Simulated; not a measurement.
# What other settings do to the phonons of YSb (model cell, started as wurtzite), part 2 of 2

Which inputs matter for the phonons of YSb (model cell, started as wurtzite), and which break the run?

DFT PBEsol, scalar-relativistic, plane waves, PAW.

So far. Step 2 (Modes at Γ): Before it was imposed, the acoustic sum rule was missed by 6.5e-5 eV/Å². Small misses are needed for a sound result but don't prove that mesh and cutoff are converged. The lowest optical mode is real, 68.1 cm⁻¹. Step 3 (The dispersion): Symmetry leaves 2 wavevectors to solve. The lowest mode among them, the acoustic zeros apart, lies at q = (0, -0.5, 0) and is real, 10.0 cm⁻¹.

The structure was built from a prototype and need not be the compound's stable phase.

## Step 5: Test: Fermi-Dirac smearing 0.25 eV

The change under test: Fermi-Dirac smearing 0.25 eV. Smearing changes how the states near the Fermi level or the gap screen a displacement.

File input.yaml:

```yaml
crystal:
  lattice:
    - [5.2154326923, 3.1137e-06, 0.0]
    - [-2.6077190427, 4.5166956464, 0.0]
    - [0.0, 0.0, 6.0441114428]
  atoms:
    - { symbol: "Y", position: [0.3333333333, 0.6666666667, -0.0625] }
    - { symbol: "Y", position: [0.6666666667, 0.3333333333, 0.4375] }
    - { symbol: Sb, position: [0.3333333333, 0.6666666667, 0.4375] }
    - { symbol: Sb, position: [0.6666666667, 0.3333333333, 0.9375] }
kpoints:
  mp_grid: { grid: [10, 10, 6] }
hamiltonian:
  xc: pbesol
scf:
  occupations: { method: fermi_dirac, width: 0.25 }
output:
  eigenvalues: true
phonons:
  method: dfpt
  qmesh: [2, 2, 1]
  temperatures: { t_max: 1000, t_step: 50 }
  qpath:
    path:
      - [[0.0, 0.0, 0.0], [0.5, 0.0, 0.0], [0.33333333, 0.33333333, 0.0], [0.0, 0.0, 0.0], [0.0, 0.0, 0.5], [0.5, 0.0, 0.5], [0.33333333, 0.33333333, 0.5], [0.0, 0.0, 0.5]]
      - [[0.5, 0.0, 0.5], [0.5, 0.0, 0.0]]
      - [[0.33333333, 0.33333333, 0.5], [0.33333333, 0.33333333, 0.0]]
    npoints: 10
```

Started as:

```sh
> dft run input.yaml --threads 4 --pin off --max-ram 7168MiB --backend cpu --events-out ev --progress --plain --runs-dir out
```

Numbers of over 12 decimals in the logs are rounded to 6 here.

The log of the run:

```text
band count auto-derived: 36 (N_el = 52.0; filled up to band 26; 32 by the electrons, moments and atoms)
Engine: dft, x86_64-unknown-linux-gnu
Pseudopotentials: kind: paw
Pseudopotential: Y, paw, valence charge 11, recommended cutoff 420 eV (normal), Y.paw
Pseudopotential: Sb, paw, valence charge 15, recommended cutoff 420 eV (normal), Sb.paw
Functional definition: PBEsol
  exchange = pbesol_x
  correlation = pbesol_c
Crystal: 4 atoms, lattice volume = 142.378 Å³
Basis set: ecut = 420 eV, 2763 PW (Γ), exchange–correlation on 72×72×96 points (8 copies of the dense FFT grid, shifted against one another)
Bands: 36, of which v1, the nominal top of the filled ones, is band 26 counted from 1 (25 counted from 0)
Symmetry: 24 space group operations
k-points: 56 of 600
Non-local potential: Y, projectors of the file, l = 0: 3, l = 1: 2, l = 2: 2, l = 3: 1
Non-local potential: Sb, projectors of the file, l = 0: 2, l = 1: 2, l = 2: 2, l = 3: 2
PAW form: soft (Blöchl's): semilocal exchange-correlation on the pseudo side does not see the compensation charge
PAW frozen core: Y, regenerated for the run's functional, and the local potential with it (the file was generated under x = pbe(κ = 0.804, μ = 0.219515), c = pbe(β = 0.066725))
PAW frozen core: Sb, regenerated for the run's functional, and the local potential with it (the file was generated under x = pbe(κ = 0.804, μ = 0.219515), c = pbe(β = 0.066725))
PAW one-centre angular grid: Y, 590 points (default); XC on 64 Gauss nodes
PAW one-centre angular grid: Sb, 590 points (default); XC on 64 Gauss nodes
Initial density: superposition of atomic densities (neutral atoms: chi_scale 0, normalization atom), corrected by the library's trained network
Initial wavefunctions: pseudopotential atomic-orbital guess
Functional: x = pbesol(κ = 0.804, μ = 0.123457), c = pbesol(β = 0.046)
SCF iter   1: F=—  HF=-20410.038916 eV  |F-HF|=—  |Δ(HF+E_count)|=         —  Δρ=3.14e-3  dr2=1.80e-2  ethr=1.77e-3  ⟨swp⟩=5.9  Hψ=8361  notcnv=0
preconditioner: auto → Kerker (q_TF=auto, 2.307 Å⁻¹)  [metal: Δε(μ)=0.107 eV  Ē_g=6.440 eV  σ=0.250 eV  W_gap=0.11  n_scr=22 (ndim 8)  ℏωp=12.4 eV  f_vac=0.094  D(μ)=0.74/eV (n_scr^D=0)]
SCF iter   2: F=—  HF=-20410.037603 eV  |F-HF|=—  |Δ(HF+E_count)|=   1.31e-3  Δρ=1.83e-3  dr2=7.61e-3  ethr=3.45e-5  ⟨swp⟩=1.6  Hψ=2623  notcnv=0
SCF iter   3: F=—  HF=-20410.037361 eV  |F-HF|=—  |Δ(HF+E_count)|=   2.42e-4  Δρ=4.22e-4  dr2=7.14e-4  ethr=1.46e-5  ⟨swp⟩=2.0  Hψ=2445  notcnv=0
SCF iter   4: F=—  HF=-20410.037539 eV  |F-HF|=—  |Δ(HF+E_count)|=   1.78e-4  Δρ=1.87e-4  dr2=1.70e-4  ethr=1.37e-6  ⟨swp⟩=2.0  Hψ=2329  notcnv=0
SCF iter   5: F=—  HF=-20410.037619 eV  |F-HF|=—  |Δ(HF+E_count)|=   8.02e-5  Δρ=6.71e-5  dr2=1.28e-5  ethr=3.27e-7  ⟨swp⟩=2.0  Hψ=2466  notcnv=0
SCF iter   6: F=—  HF=-20410.037629 eV  |F-HF|=—  |Δ(HF+E_count)|=   9.65e-6  Δρ=1.83e-5  dr2=6.53e-7  ethr=2.47e-8  ⟨swp⟩=2.0  Hψ=2493  notcnv=0
SCF iter   7: F=—  HF=-20410.037628 eV  |F-HF|=—  |Δ(HF+E_count)|=   6.88e-8  Δρ=5.10e-6  dr2=5.05e-8  ethr=1.26e-9  ⟨swp⟩=2.5  Hψ=3461  notcnv=0
SCF iter   8: F=—  HF=-20410.037628 eV  |F-HF|=—  |Δ(HF+E_count)|=   4.79e-8  Δρ=1.56e-6  dr2=5.11e-9  ethr=9.72e-11  ⟨swp⟩=2.7  Hψ=3512  notcnv=0
SCF iter   9: F=—  HF=-20410.037628 eV  |F-HF|=—  |Δ(HF+E_count)|=   7.77e-9  Δρ=3.96e-7  dr2=2.41e-10  ethr=9.83e-12  ⟨swp⟩=2.0  Hψ=2619  notcnv=0
SCF iter  10: F=-20410.037628 eV  HF=-20410.037628 eV  |F-HF|=2.91e-11  |Δ(HF+E_count)|=  5.46e-10  Δρ=7.34e-8  dr2=6.59e-12  ethr=1.00e-12  ⟨swp⟩=4.8  Hψ=8786  notcnv=0
SCF 1 converged in 10 iterations: F = -20410.037628 eV  dr2 = 6.59e-12
[...]
phonons: the bands overlap, so this run is a metal and interpolates without the dipole-dipole term. If the crystal is really an insulator or semiconductor, its LO-TO splitting is missing
NSCF: frozen V_eff on 56 k-points
NSCF: frozen V_eff on 208 k-points
DFPT response loops at q = (0, 0, 0) (fractional): preconditioner auto → Kerker (q_TF=auto, 2.307 Å⁻¹) (partly filled bands, converged f_vac=0.084); β = 1.00, the filter's whole step (`scf.mixing.beta` (0.50) is not read by the response loops under this deck's `scf.mixing.preconditioner`; to damp them name `kerker` or `kerker_dos`, under which they read `scf.mixing.beta`, and type it under 1.00, their step now; both keys bind the ground state too); Broyden in place of MSR1
NSCF: frozen V_eff on 416 k-points
DFPT response loops at q = (0, -0.5, 0) (fractional): mixed as the last ones told, above
```

Run time: 60 s. Hardware: 4 threads of Intel Xeon 6975P-C (Granite Rapids), shared host; peak memory 2.6 GiB.

The run was cut off at the time limit after its SCF cycle had converged; no result of it is taken.

The program's message: “Warning: RAYON_”

## Step 6: Test: coarser exchange-correlation grid

The change under test: coarser exchange-correlation grid. A coarse grid for exchange and correlation breaks translation symmetry slightly, which shows in the acoustic modes.

input.yaml: that of step 5 with these lines changed.

```diff
@@ -15,3 +15,3 @@
 scf:
-  occupations: { method: fermi_dirac, width: 0.25 }
+  occupations: { method: methfessel_paxton, width: 0.15 }
 output:
@@ -28 +28,3 @@
     npoints: 10
+basis:
+  xc_grid: 1
```

The log of the run:

```text
Engine: dft, x86_64-unknown-linux-gnu
Pseudopotentials: kind: paw
Pseudopotential: Y, paw, valence charge 11, recommended cutoff 420 eV (normal), Y.paw
Pseudopotential: Sb, paw, valence charge 15, recommended cutoff 420 eV (normal), Sb.paw
Functional definition: PBEsol
  exchange = pbesol_x
  correlation = pbesol_c
Crystal: 4 atoms, lattice volume = 142.378 Å³
Basis set: ecut = 420 eV, 2763 PW (Γ)
Bands: 32, of which v1, the nominal top of the filled ones, is band 26 counted from 1 (25 counted from 0)
Symmetry: 24 space group operations
k-points: 56 of 600
Non-local potential: Y, projectors of the file, l = 0: 3, l = 1: 2, l = 2: 2, l = 3: 1
Non-local potential: Sb, projectors of the file, l = 0: 2, l = 1: 2, l = 2: 2, l = 3: 2
PAW form: soft (Blöchl's): semilocal exchange-correlation on the pseudo side does not see the compensation charge
PAW frozen core: Y, regenerated for the run's functional, and the local potential with it (the file was generated under x = pbe(κ = 0.804, μ = 0.219515), c = pbe(β = 0.066725))
PAW frozen core: Sb, regenerated for the run's functional, and the local potential with it (the file was generated under x = pbe(κ = 0.804, μ = 0.219515), c = pbe(β = 0.066725))
PAW one-centre angular grid: Y, 590 points (default); XC on 64 Gauss nodes
PAW one-centre angular grid: Sb, 590 points (default); XC on 64 Gauss nodes
Initial density: superposition of atomic densities (neutral atoms: chi_scale 0, normalization atom), corrected by the library's trained network
Initial wavefunctions: pseudopotential atomic-orbital guess
Functional: x = pbesol(κ = 0.804, μ = 0.123457), c = pbesol(β = 0.046)
SCF iter   1: F=—  HF=-20409.977526 eV  |F-HF|=—  |Δ(HF+E_count)|=         —  Δρ=2.78e-3  dr2=1.07e-2  ethr=1.77e-3  ⟨swp⟩=6.0  Hψ=7215  notcnv=0
preconditioner: auto → Resta (q_TF=auto, 2.307 Å⁻¹)  ε∞=5.7  [insulator: Δε(μ)=0.107 eV  Ē_g=5.756 eV  σ=0.150 eV  W_gap=0.56  n_scr=22 (ndim 8)  ℏωp=12.4 eV  f_vac=0.095  D(μ)=0.25/eV (n_scr^D=0)  ε∞_Penn≈5.7]
SCF iter   2: F=—  HF=-20409.977489 eV  |F-HF|=—  |Δ(HF+E_count)|=   3.66e-5  S|Δr|=    0.00e0  Δρ=1.46e-3  dr2=3.88e-3  ethr=2.07e-5  ⟨swp⟩=2.8  Hψ=3728  notcnv=0
SCF iter   3: F=—  HF=-20409.977765 eV  |F-HF|=—  |Δ(HF+E_count)|=   2.76e-4  S|Δr|=    0.00e0  Δρ=2.93e-4  dr2=2.79e-4  ethr=7.47e-6  ⟨swp⟩=2.0  Hψ=2170  notcnv=0
SCF iter   4: F=—  HF=-20409.977910 eV  |F-HF|=—  |Δ(HF+E_count)|=   1.45e-4  S|Δr|=    0.00e0  Δρ=9.49e-5  dr2=3.44e-5  ethr=5.36e-7  ⟨swp⟩=2.0  Hψ=2106  notcnv=0
SCF iter   5: F=—  HF=-20409.977943 eV  |F-HF|=—  |Δ(HF+E_count)|=   3.32e-5  S|Δr|=    0.00e0  Δρ=3.60e-5  dr2=3.41e-6  ethr=6.61e-8  ⟨swp⟩=2.0  Hψ=2171  notcnv=0
SCF iter   6: F=—  HF=-20409.978008 eV  |F-HF|=—  |Δ(HF+E_count)|=   6.52e-5  S|Δr|=    0.00e0  Δρ=8.89e-6  dr2=1.47e-7  ethr=6.56e-9  ⟨swp⟩=2.8  Hψ=2995  notcnv=0
SCF iter   7: F=—  HF=-20409.978009 eV  |F-HF|=—  |Δ(HF+E_count)|=   1.51e-7  S|Δr|=    0.00e0  Δρ=1.60e-6  dr2=4.02e-9  ethr=2.83e-10  ⟨swp⟩=2.1  Hψ=2222  notcnv=0
SCF iter   8: F=—  HF=-20409.978009 eV  |F-HF|=—  |Δ(HF+E_count)|=   5.60e-9  S|Δr|=    0.00e0  Δρ=3.50e-7  dr2=2.15e-10  ethr=7.74e-12  ⟨swp⟩=3.0  Hψ=3060  notcnv=0
SCF iter   9: F=—  HF=-20409.978009 eV  |F-HF|=—  |Δ(HF+E_count)|=  3.24e-10  S|Δr|=    0.00e0  Δρ=8.02e-8  dr2=1.14e-11  ethr=1.00e-12  ⟨swp⟩=2.0  Hψ=2064  notcnv=0
SCF iter  10: F=-20409.978009 eV  HF=-20409.978009 eV  |F-HF|=7.28e-12  |Δ(HF+E_count)|=  1.82e-11  S|Δr|=    0.00e0  Δρ=1.70e-8  dr2=3.79e-13  ethr=1.00e-12  ⟨swp⟩=9.9  Hψ=7810  notcnv=0
SCF 1 converged in 10 iterations: F = -20409.978009 eV  dr2 = 3.79e-13
[...]
phonons: the bands overlap, so this run is a metal and interpolates without the dipole-dipole term. If the crystal is really an insulator or semiconductor, its LO-TO splitting is missing
NSCF: frozen V_eff on 56 k-points
NSCF: frozen V_eff on 208 k-points
DFPT response loops at q = (0, 0, 0) (fractional): preconditioner auto → Kerker (q_TF=auto, 2.307 Å⁻¹) (partly filled bands, converged f_vac=0.085); β = 1.00, the filter's whole step (`scf.mixing.beta` (0.50) is not read by the response loops under this deck's `scf.mixing.preconditioner`; to damp them name `kerker` or `kerker_dos`, under which they read `scf.mixing.beta`, and type it under 1.00, their step now; both keys bind the ground state too); Broyden in place of MSR1
NSCF: frozen V_eff on 416 k-points
DFPT response loops at q = (0, -0.5, 0) (fractional): mixed as the last ones told, above
```

Run time: 60 s. Hardware: 4 threads; peak memory 2.5 GiB.

The run was cut off at the time limit after its SCF cycle had converged; no result of it is taken.

The program's message: “Warning: RAYON_”

## Step 7: What came out

- highest optical mode at the zone centre (no LO-TO term), base: 182 cm⁻¹
- lowest optical zone-centre mode, base: 68.1 cm⁻¹

**Reading.** With SCF threshold 1e-05 eV the run was stopped at its time limit after 61 s, which says nothing on the setting. With Fermi-Dirac smearing 0.25 eV the run was stopped at its time limit after 60 s, which says nothing on the setting. With coarser exchange-correlation grid the run was stopped at its time limit after 60 s, which says nothing on the setting. The q mesh is too sparse to interpolate, so only the solved wavevectors are given. The relaxed cell left the space group of the starting entry, even within 0.1 Å, so it may not be the phase that the entry, or a measurement on it, describes. With no gap, or one that is small against the smearing, the frequencies hang on the k mesh and the smearing, most of all near Kohn anomalies. Spin-orbit coupling is left out, which can matter for the heavy elements here. The starting cell was built on a prototype and not taken from a measurement, so the phase need not exist. These are harmonic frequencies at zero temperature: anharmonic shifts, linewidths and thermal expansion are left out.

[Logs are printed without paths, hosts, clocks, repeated set-up lines and the standing remarks that a program may print on its own settings, such as how far it seeks lower states.]

[Hosts, paths, dates, database ids (printed as entryN), source tags and the programs' standing remarks are cut or masked in the printed files.]
